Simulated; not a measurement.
# What other settings do to the phonons of (GaAs)2(ZnSe)2 [001] superlattice, started as zinc blende

Aim: a phonon run on (GaAs)2(ZnSe)2 [001] superlattice, started as zinc blende at the usual settings, then tests of other inputs against it.

Program: an electronic-structure code. Level of theory: DFT PBEsol, scalar-relativistic, plane waves, PAW. Results are calculated unless marked as measured.

The structure was built from a prototype and need not be the compound's stable phase.

### Step 1. The structure

The structure is orthorhombic, space group Pmm2 (No. 25). Conventional cell: a = 3.997 Å, b = 4.033 Å, c = 11.253 Å, α = 90.00°, β = 90.00°, γ = 90.00°. Nearest to As lie 4 Ga at 2.41 to 2.49 Å. As has 2 Zn at 2.39 Å and 2 Ga at 2.42 Å nearest. Nearest to Ga lie 2 As at 2.41 Å and 2 Se at 2.51 Å. Nearest to Ga lie 4 As at 2.42 to 2.49 Å. Se has 4 Zn at 2.41 to 2.50 Å nearest. Se has 2 Zn at 2.49 Å and 2 Ga at 2.51 Å nearest. Farther neighbours and most contacts between anions are not listed.

### Step 2. Linear response at the zone centre

The cell comes from relaxations at this level that are not shown. The zone centre is the only wavevector solved here; it holds the modes that light can see, as far as symmetry allows. No field response is asked.

The input, input.yaml:

```yaml
crystal:
  lattice:
    - [2.8261958413, 2.8261958413, 0.0]
    - [-2.8518583981, 2.8518583981, 0.0]
    - [0.0, 0.0, 11.2532244405]
  atoms:
    - { symbol: As, position: [0.5, 0.0, 0.1268595071] }
    - { symbol: As, position: [1.0, 0.5, 0.3774528288] }
    - { symbol: Ga, position: [0.0, 0.0, 0.0066261961] }
    - { symbol: Ga, position: [0.5, 0.5, 0.2562115265] }
    - { symbol: Se, position: [0.5, 0.0, 0.6251608511] }
    - { symbol: Se, position: [1.0, 0.5, 0.8735053957] }
    - { symbol: Zn, position: [0.0, 0.0, 0.4920796788] }
    - { symbol: Zn, position: [0.5, 0.5, 0.7421040157] }
kpoints:
  mp_grid: { grid: [8, 8, 4] }
hamiltonian:
  xc: pbesol
scf:
  occupations: { method: gaussian, width: 0.01 }
output:
  eigenvalues: true
phonons:
  method: dfpt
```

Run with:

```sh
$ dft run input.yaml --threads 4 --pin off --max-ram 14336MiB --backend cpu --events-out ev --progress --plain --runs-dir out
```

Numbers of over 12 decimals in the logs are rounded to 6 here.

What it wrote:

```text
zone centre: on kpoints.mp_grid the ground state, and the responses unless they are solved on pairs of k-points, stand on 102 of the mesh's 256 k-points, reduced under 2 symmetry operations, with k and −k counted as one. Each operation leaves every solved displacement unchanged or reverses it
Engine: dft, aarch64-unknown-linux-gnu
Pseudopotentials: kind: paw
Pseudopotential: As, paw, valence charge 15, recommended cutoff 420 eV (normal), As.paw
Pseudopotential: Ga, paw, valence charge 13, recommended cutoff 420 eV (normal), Ga.paw
Pseudopotential: Se, paw, valence charge 16, recommended cutoff 420 eV (normal), Se.paw
Pseudopotential: Zn, paw, valence charge 12, recommended cutoff 420 eV (normal), Zn.paw
Functional definition: PBEsol
  exchange = pbesol_x
  correlation = pbesol_c
Crystal: 8 atoms, lattice volume = 181.400 Å³
Basis set: ecut = 420 eV, 3553 PW (Γ), exchange–correlation on 54×54×160 points (8 copies of the dense FFT grid, shifted against one another)
Bands: 68, of which v1, the nominal top of the filled ones, is band 56 counted from 1 (55 counted from 0)
Symmetry: 4 space group operations
k-points: 102 of 256 (irreducible under 2 space group operations, time reversal used)
Non-local potential: As, projectors of the file, l = 0: 2, l = 1: 2, l = 2: 3, l = 3: 1
Non-local potential: Ga, projectors of the file, l = 0: 2, l = 1: 2, l = 2: 3, l = 3: 1
Non-local potential: Se, projectors of the file, l = 0: 2, l = 1: 2, l = 2: 3, l = 3: 1
Non-local potential: Zn, projectors of the file, l = 0: 2, l = 1: 2, l = 2: 3, l = 3: 1
PAW form: soft (Blöchl's): semilocal exchange-correlation on the pseudo side does not see the compensation charge
PAW frozen core: As, regenerated for the run's functional, and the local potential with it (the file was generated under x = pbe(κ = 0.804, μ = 0.219515), c = pbe(β = 0.066725))
PAW frozen core: Ga, regenerated for the run's functional, and the local potential with it (the file was generated under x = pbe(κ = 0.804, μ = 0.219515), c = pbe(β = 0.066725))
PAW frozen core: Se, regenerated for the run's functional, and the local potential with it (the file was generated under x = pbe(κ = 0.804, μ = 0.219515), c = pbe(β = 0.066725))
PAW frozen core: Zn, regenerated for the run's functional, and the local potential with it (the file was generated under x = pbe(κ = 0.804, μ = 0.219515), c = pbe(β = 0.066725))
PAW one-centre angular grid: As, 590 points (default); XC on 64 Gauss nodes
PAW one-centre angular grid: Ga, 590 points (default); XC on 64 Gauss nodes
PAW one-centre angular grid: Se, 590 points (default); XC on 64 Gauss nodes
PAW one-centre angular grid: Zn, 590 points (default); XC on 64 Gauss nodes
Initial density: superposition of atomic densities (neutral atoms: chi_scale 0, normalization atom), corrected by the library's trained network
Initial wavefunctions: pseudopotential atomic-orbital guess
Functional: x = pbesol(κ = 0.804, μ = 0.123457), c = pbesol(β = 0.046)
SCF iter   1: F=—  HF=-34526.204508 eV  |F-HF|=—  |Δ(HF+E_count)|=         —  Δρ=3.45e-3  dr2=2.68e-2  ethr=1.77e-3  ⟨swp⟩=6.0  Hψ=26286  notcnv=0  defer=5
preconditioner: auto → Resta (q_TF=auto, 2.518 Å⁻¹)  ε∞=4.4  [insulator: Δε(μ)=0.197 eV  Ē_g=12.752 eV  σ=0.010 eV  W_gap=1.00  n_scr=56 (ndim 8)  ℏωp=23.4 eV  f_vac=0.099  D(μ)=0.00/eV (n_scr^D=0)  ε∞_Penn≈4.4]
SCF iter   2: F=—  HF=-34526.193977 eV  |F-HF|=—  |Δ(HF+E_count)|=   1.05e-2  Δρ=1.44e-3  dr2=6.45e-3  ethr=2.39e-5  ⟨swp⟩=2.0  Hψ=10896  notcnv=0  defer=631
SCF iter   3: F=—  HF=-34526.193038 eV  |F-HF|=—  |Δ(HF+E_count)|=   9.39e-4  Δρ=1.08e-3  dr2=1.89e-3  ethr=5.76e-6  ⟨swp⟩=2.0  Hψ=9379  notcnv=0  defer=631
SCF iter   4: F=—  HF=-34526.192542 eV  |F-HF|=—  |Δ(HF+E_count)|=   4.96e-4  Δρ=3.29e-4  dr2=2.74e-4  ethr=1.69e-6  ⟨swp⟩=2.0  Hψ=9142  notcnv=0  defer=631
SCF iter   5: F=—  HF=-34526.192600 eV  |F-HF|=—  |Δ(HF+E_count)|=   5.85e-5  Δρ=1.22e-4  dr2=3.66e-5  ethr=2.45e-7  ⟨swp⟩=2.0  Hψ=8753  notcnv=0  defer=631
SCF iter   6: F=—  HF=-34526.192634 eV  |F-HF|=—  |Δ(HF+E_count)|=   3.37e-5  Δρ=8.11e-5  dr2=7.34e-6  ethr=3.26e-8  ⟨swp⟩=2.0  Hψ=10997  notcnv=0  defer=631
SCF iter   7: F=—  HF=-34526.192628 eV  |F-HF|=—  |Δ(HF+E_count)|=   6.26e-6  Δρ=2.21e-5  dr2=7.11e-7  ethr=6.56e-9  ⟨swp⟩=2.0  Hψ=10997  notcnv=0  defer=631
SCF iter   8: F=—  HF=-34526.192628 eV  |F-HF|=—  |Δ(HF+E_count)|=   6.93e-7  Δρ=1.14e-5  dr2=1.50e-7  ethr=6.35e-10  ⟨swp⟩=2.0  Hψ=8825  notcnv=0  defer=631
SCF iter   9: F=—  HF=-34526.192628 eV  |F-HF|=—  |Δ(HF+E_count)|=   7.50e-8  Δρ=3.55e-6  dr2=1.63e-8  ethr=1.34e-10  ⟨swp⟩=2.0  Hψ=10997  notcnv=0  defer=631
SCF iter  10: F=—  HF=-34526.192628 eV  |F-HF|=—  |Δ(HF+E_count)|=   2.18e-8  Δρ=1.37e-6  dr2=3.00e-9  ethr=1.46e-11  ⟨swp⟩=2.0  Hψ=9977  notcnv=0  defer=631
SCF iter  11: F=—  HF=-34526.192628 eV  |F-HF|=—  |Δ(HF+E_count)|=   3.93e-9  Δρ=3.90e-7  dr2=3.48e-10  ethr=2.68e-12  ⟨swp⟩=2.0  Hψ=11507  notcnv=0  defer=631
SCF iter  12: F=—  HF=-34526.192628 eV  |F-HF|=—  |Δ(HF+E_count)|=  1.75e-10  Δρ=1.84e-7  dr2=7.73e-11  ethr=1.00e-12  ⟨swp⟩=2.0  Hψ=11317  notcnv=0  defer=631
SCF iter  13: F=—  HF=-34526.192628 eV  |F-HF|=—  |Δ(HF+E_count)|=  8.00e-11  Δρ=1.88e-7  dr2=4.36e-11  ethr=1.00e-12  ⟨swp⟩=2.0  Hψ=7338  notcnv=0  defer=631
SCF iter  14: F=-34526.192628 eV  HF=-34526.192628 eV  |F-HF|=1.46e-11  |Δ(HF+E_count)|=  7.28e-12  Δρ=6.90e-8  dr2=8.09e-12  ethr=1.00e-12  ⟨swp⟩=9.4  Hψ=38300  notcnv=0
SCF 1 converged in 14 iterations: F = -34526.192628 eV  dr2 = 8.09e-12
  greatest PAW one-centre occupation: 1.000 electrons in one spin orbital (limit 2), on the Se atom at site 4 (counted from 0), in its partial waves of l = 2
DFPT response loops at Γ: preconditioner auto → Resta (q_TF=auto, 2.518 Å⁻¹)  ε∞=18.2 (no band partly filled); β = 1.00, the filter's whole step (`scf.mixing.beta` (0.50) is not read by the response loops at its default; to damp them type it under 1.00, their step now; it binds the ground state too); Broyden in place of MSR1
SCF converged after 14 iterations
Free energy (F): -34526.192628 eV
Harris-Foulkes:  -34526.192628 eV  (|F-HF|=1.46e-11)
Internal energy: -34526.192628 eV  (E = F + TS)
E sigma→0 (E₀):  -34526.192628 eV
Fermi energy:    7.923731 eV
--- Per-component energies (eV) ---
  E_band       = -1406.720125
  E_kinetic    = 938.740544
  E_local      = -16628.911468  (includes V_loc(G=0)·N_el)
  E_nonlocal   = -440.441233
  E_hartree    = 8007.895999
  E_xc         = -772.631815
  E_vxc        = -576.204566  (∫ρ·V_xc dr)
  E_paw        = -14801.780689  (= ΣΔE_a)
  E_vpaw       = -715.693332  (= ΣTr[D̂ρ^β])
  E_aug_tail   = -0.002080  (compensation charges beyond the density's cutoff)
  E_ewald      = -10836.332311
  E_core_change = 7.270424  (= ΣΔE_core)
  E_smearing   = -0.000000  (= −TS)
  E_closure    = 0.000000  (closes the sum)
  Σ components = -34526.192628   (vs F -34526.192628, Δ=0.00e0)
--- Band table (eV; the first three rows and the last of 102) ---
  k-point 0: bands = [... 52 lower, 5.9400, 7.3064, 7.3898, 7.8334, 8.0140, 9.1201, 9.3246, 10.2561, ... 8 higher]
  k-point 1: bands = [... 52 lower, 6.2960, 6.6121, 7.2665, 7.7451, 8.6255, 9.1536, 9.3615, 10.1026, ... 8 higher]
  k-point 2: bands = [... 52 lower, 6.3061, 6.5611, 7.0859, 7.6488, 8.9514, 9.1998, 9.6308, 9.9869, ... 8 higher]
  k-point 101: bands = [... 52 lower, 4.6070, 4.8314, 5.2157, 5.4142, 9.8928, 9.9229, 10.1700, 10.5726, ... 8 higher]
--- Phonons (Γ-DFPT): 16 representative perturbations + reference, on 102 of 256 k-points (Σ response iterations 56) ---
  k mesh reduced under 2 symmetry operations, with k and −k counted as one. Each operation leaves every solved displacement unchanged or reverses it
  ASR residual: 5.655e-5 → 0.000e0 eV/Å²; symmetrization residual: 1.026e-5 eV/Å²
  ASR residual per site (eV/Å²): 5.66e-5 2.46e-5 5.19e-5 4.74e-6 5.76e-6 4.85e-5 4.45e-5 3.81e-5
  Γ frequencies (cm⁻¹): 0.00 0.00 0.00 56.39 59.15 60.07 61.04 66.84 70.74 116.08 117.70 176.44 186.07 186.56 196.48 204.08 211.60 228.85 233.51 257.69 262.69 262.85 265.98 279.22
  non-analytic LO–TO correction: not included (Born effective charges unavailable; polar crystals: no LO–TO splitting at Γ)
```

It took 13 min on 4 threads of Arm Neoverse V1, shared host; peak memory 4.2 GiB; 49 min of CPU time.

Numbers from this step:

- gap on the k-mesh: 0.1806 eV
- volume per atom: 22.67 Å³
- sum-rule residual before enforcement: 5.66e-5 eV/Å²
- point group: mm2
- highest optical mode at the zone centre (no LO-TO term): 279.2 cm⁻¹
- lowest optical zone-centre mode: 56.39 cm⁻¹

Without the LO-TO term. Patterns of degenerate modes are one choice out of their space. The modes at Γ (shares of kinetic energy by element, %):

```tsv
mode	frequency (cm⁻¹)	symmetry	As %	Ga %	Se %	Zn %
1	0.0	acoustic	26	24	27	23
2	0.0	acoustic	26	24	27	23
3	0.0	acoustic	26	24	27	23
4	56.4	B1	6	5	35	55
5	59.1	B2	19	24	27	30
6	60.1	B2	33	17	14	36
7	61.0	B1	24	26	21	29
8	66.8	B2	15	48	23	13
9	70.7	B1	40	49	4	7
10	116.1	A1	24	20	30	25
11	117.7	A1	22	21	32	24
12	176.4	B1	0	0	54	46
13	186.1	B1	1	0	58	41
14	186.6	B2	0	43	56	1
15	196.5	A1	28	2	52	18
16	204.1	A1	19	23	5	53
17	211.6	A1	7	3	40	50
18	228.8	B2	51	39	5	5
19	233.5	B2	5	4	47	44
20	257.7	A1	32	54	9	5
21	262.7	B2	51	1	0	48
22	262.9	A1	42	52	4	2
23	266.0	B1	53	47	0	0
24	279.2	B1	51	49	0	0
```

Displacements in mode 4 (56.4 cm⁻¹), the largest set to 1:
```
As1 -0.08 -0.08  0.00
As2 -0.33 -0.33  0.00
Ga3 -0.03 -0.03  0.00
Ga4 -0.33 -0.33  0.00
Se5 -0.38 -0.38  0.00
Se6  0.75  0.75  0.00
Zn7 -0.59 -0.59  0.00
Zn8  1.00  1.00  0.00
```

Displacements in mode 20 (257.7 cm⁻¹), the largest set to 1:
```
As1  0.00  0.00 -0.21
As2  0.00  0.00  0.99
Ga3  0.00  0.00  0.93
Ga4  0.00  0.00 -1.00
Se5  0.00  0.00  0.02
Se6  0.00  0.00 -0.52
Zn7  0.00  0.00 -0.37
Zn8  0.00  0.00  0.17
```

Before it was imposed, the acoustic sum rule was missed by 5.7e-5 eV/Å². Small misses are needed for a sound result but don't prove that mesh and cutoff are converged. The lowest optical mode is real, 56.4 cm⁻¹.

### Step 3. Test: Fermi-Dirac smearing 1 eV

The change under test: Fermi-Dirac smearing 1 eV. Smearing changes how the states near the Fermi level or the gap screen a displacement. Against the base run the input also has a 2×2×1 q mesh and a cap on SCF iterations.

input.yaml, the sections that differ from step 2:

```yaml
scf:
  occupations: { method: fermi_dirac, width: 1.0 }
  max_iter: 60
phonons:
  method: dfpt
  qmesh: [2, 2, 1]
  temperatures: { t_max: 1000, t_step: 50 }
  qpath:
    path:
      - [[0.0, 0.0, 0.0], [0.5, 0.0, 0.0], [0.5, 0.5, 0.0], [0.0, 0.5, 0.0], [0.0, 0.0, 0.0], [0.0, 0.0, 0.5], [0.5, 0.0, 0.5], [0.5, 0.5, 0.5], [0.0, 0.5, 0.5], [0.0, 0.0, 0.5]]
      - [[0.5, 0.0, 0.0], [0.5, 0.0, 0.5]]
      - [[0.0, 0.5, 0.0], [0.0, 0.5, 0.5]]
      - [[0.5, 0.5, 0.0], [0.5, 0.5, 0.5]]
    npoints: 10
# crystal, kpoints, hamiltonian, output: as in step 2
```

What it wrote:

```text
band count auto-derived: 101 (N_el = 112.0; filled up to band 56; 68 by the electrons, moments and atoms)
Engine: dft, aarch64-unknown-linux-gnu
Pseudopotentials: kind: paw
Pseudopotential: As, paw, valence charge 15, recommended cutoff 420 eV (normal), As.paw
Pseudopotential: Ga, paw, valence charge 13, recommended cutoff 420 eV (normal), Ga.paw
Pseudopotential: Se, paw, valence charge 16, recommended cutoff 420 eV (normal), Se.paw
Pseudopotential: Zn, paw, valence charge 12, recommended cutoff 420 eV (normal), Zn.paw
Functional definition: PBEsol
  exchange = pbesol_x
  correlation = pbesol_c
Crystal: 8 atoms, lattice volume = 181.400 Å³
Basis set: ecut = 420 eV, 3553 PW (Γ), exchange–correlation on 54×54×160 points (8 copies of the dense FFT grid, shifted against one another)
Bands: 101, of which v1, the nominal top of the filled ones, is band 56 counted from 1 (55 counted from 0)
Symmetry: 4 space group operations
k-points: 75 of 256 (time reversal used)
Non-local potential: As, projectors of the file, l = 0: 2, l = 1: 2, l = 2: 3, l = 3: 1
Non-local potential: Ga, projectors of the file, l = 0: 2, l = 1: 2, l = 2: 3, l = 3: 1
Non-local potential: Se, projectors of the file, l = 0: 2, l = 1: 2, l = 2: 3, l = 3: 1
Non-local potential: Zn, projectors of the file, l = 0: 2, l = 1: 2, l = 2: 3, l = 3: 1
PAW form: soft (Blöchl's): semilocal exchange-correlation on the pseudo side does not see the compensation charge
PAW frozen core: As, regenerated for the run's functional, and the local potential with it (the file was generated under x = pbe(κ = 0.804, μ = 0.219515), c = pbe(β = 0.066725))
PAW frozen core: Ga, regenerated for the run's functional, and the local potential with it (the file was generated under x = pbe(κ = 0.804, μ = 0.219515), c = pbe(β = 0.066725))
PAW frozen core: Se, regenerated for the run's functional, and the local potential with it (the file was generated under x = pbe(κ = 0.804, μ = 0.219515), c = pbe(β = 0.066725))
PAW frozen core: Zn, regenerated for the run's functional, and the local potential with it (the file was generated under x = pbe(κ = 0.804, μ = 0.219515), c = pbe(β = 0.066725))
PAW one-centre angular grid: As, 590 points (default); XC on 64 Gauss nodes
PAW one-centre angular grid: Ga, 590 points (default); XC on 64 Gauss nodes
PAW one-centre angular grid: Se, 590 points (default); XC on 64 Gauss nodes
PAW one-centre angular grid: Zn, 590 points (default); XC on 64 Gauss nodes
Initial density: superposition of atomic densities (neutral atoms: chi_scale 0, normalization atom), corrected by the library's trained network
Initial wavefunctions: pseudopotential atomic-orbital guess
Functional: x = pbesol(κ = 0.804, μ = 0.123457), c = pbesol(β = 0.046)
SCF iter   1: F=—  HF=-34529.184627 eV  |F-HF|=—  |Δ(HF+E_count)|=         —  Δρ=1.14e-2  dr2=1.11e0  ethr=1.77e-3  ⟨swp⟩=9.8  Hψ=37387  notcnv=0
preconditioner: auto → LDOS  [metal: Δε(μ)=0.346 eV  Ē_g=19.245 eV  σ=1.000 eV  W_gap=0.09  n_scr=56 (ndim 8)  ℏωp=23.4 eV  f_vac=0.099  D(μ)=2.33/eV (n_scr^D=4)  β→1.0]
SCF iter   2: F=—  HF=-34529.064602 eV  |F-HF|=—  |Δ(HF+E_count)|=   1.20e-1  Δρ=7.51e-3  dr2=6.79e-2  ethr=9.87e-4  ⟨swp⟩=1.1  Hψ=8802  notcnv=0
SCF iter   3: F=—  HF=-34529.079830 eV  |F-HF|=—  |Δ(HF+E_count)|=   1.52e-2  Δρ=9.20e-3  dr2=9.40e-2  ethr=6.06e-5  ⟨swp⟩=2.0  Hψ=10451  notcnv=0
SCF iter   4: F=—  HF=-34529.035581 eV  |F-HF|=—  |Δ(HF+E_count)|=   4.42e-2  Δρ=9.21e-4  dr2=1.60e-3  ethr=6.06e-5  ⟨swp⟩=2.0  Hψ=10238  notcnv=0
SCF iter   5: F=—  HF=-34529.035122 eV  |F-HF|=—  |Δ(HF+E_count)|=   4.59e-4  Δρ=2.44e-4  dr2=9.13e-5  ethr=1.43e-6  ⟨swp⟩=2.0  Hψ=10299  notcnv=0
SCF iter   6: F=—  HF=-34529.035075 eV  |F-HF|=—  |Δ(HF+E_count)|=   4.73e-5  Δρ=8.59e-5  dr2=1.13e-5  ethr=8.15e-8  ⟨swp⟩=2.0  Hψ=10377  notcnv=0
SCF iter   7: F=—  HF=-34529.035075 eV  |F-HF|=—  |Δ(HF+E_count)|=   1.22e-7  Δρ=2.13e-5  dr2=8.27e-7  ethr=1.01e-8  ⟨swp⟩=2.7  Hψ=12224  notcnv=0
SCF iter   8: F=—  HF=-34529.035071 eV  |F-HF|=—  |Δ(HF+E_count)|=   3.29e-6  Δρ=4.46e-6  dr2=3.69e-8  ethr=7.38e-10  ⟨swp⟩=2.0  Hψ=9423  notcnv=0
SCF iter   9: F=—  HF=-34529.035071 eV  |F-HF|=—  |Δ(HF+E_count)|=   1.51e-8  Δρ=2.35e-6  dr2=6.73e-9  ethr=3.30e-11  ⟨swp⟩=2.0  Hψ=12625  notcnv=0
SCF iter  10: F=—  HF=-34529.035071 eV  |F-HF|=—  |Δ(HF+E_count)|=   1.19e-9  Δρ=9.70e-7  dr2=1.17e-9  ethr=6.01e-12  ⟨swp⟩=2.0  Hψ=10195  notcnv=0
SCF iter  11: F=—  HF=-34529.035071 eV  |F-HF|=—  |Δ(HF+E_count)|=  2.55e-10  Δρ=1.82e-7  dr2=7.93e-11  ethr=1.05e-12  ⟨swp⟩=2.0  Hψ=8758  notcnv=0
SCF iter  12: F=—  HF=-34529.035071 eV  |F-HF|=—  |Δ(HF+E_count)|=  2.18e-11  Δρ=9.06e-8  dr2=1.15e-11  ethr=1.00e-12  ⟨swp⟩=6.5  Hψ=29186  notcnv=0
SCF iter  13: F=-34529.035071 eV  HF=-34529.035071 eV  |F-HF|=2.91e-11  |Δ(HF+E_count)|=  2.18e-11  Δρ=2.11e-8  dr2=7.67e-13  ethr=1.00e-12  ⟨swp⟩=5.0  Hψ=24475  notcnv=0
SCF 1 converged in 13 iterations: F = -34529.035071 eV  dr2 = 7.67e-13
[...]
NSCF: frozen V_eff on 75 k-points
NSCF: frozen V_eff on 102 k-points
DFPT response loops at q = (0, 0, 0) (fractional): preconditioner auto → Kerker (q_TF=auto, 2.518 Å⁻¹) (partly filled bands, converged f_vac=0.062); β = 1.00, the filter's whole step (`scf.mixing.beta` (0.50) is not read by the response loops under this deck's `scf.mixing.preconditioner`; to damp them name `kerker` or `kerker_dos`, under which they read `scf.mixing.beta`, and type it under 1.00, their step now; both keys bind the ground state too); Broyden in place of MSR1
NSCF: frozen V_eff on 204 k-points
DFPT response loops at q = (0, -0.5, 0) (fractional): mixed as the last ones told, above
NSCF: frozen V_eff on 204 k-points
DFPT response loops at q = (-0.5, 0, 0) (fractional): mixed as the last ones told, above
```

Wall time 51 min (4 threads); peak memory 4.7 GiB.

The run was cut off at the time limit after its SCF cycle had converged; no result of it is taken.

The program's message: “Warning: RAYON”

The fault put into the input: a smearing of electronvolts.

[end of part 1 of 2]

[Logs are printed without paths, hosts, clocks, repeated set-up lines and the standing remarks that a program may print on its own settings, such as how far it seeks lower states.]

[Hosts, paths, dates, database ids (printed as entryN), source tags and the programs' standing remarks are cut or masked in the printed files.]
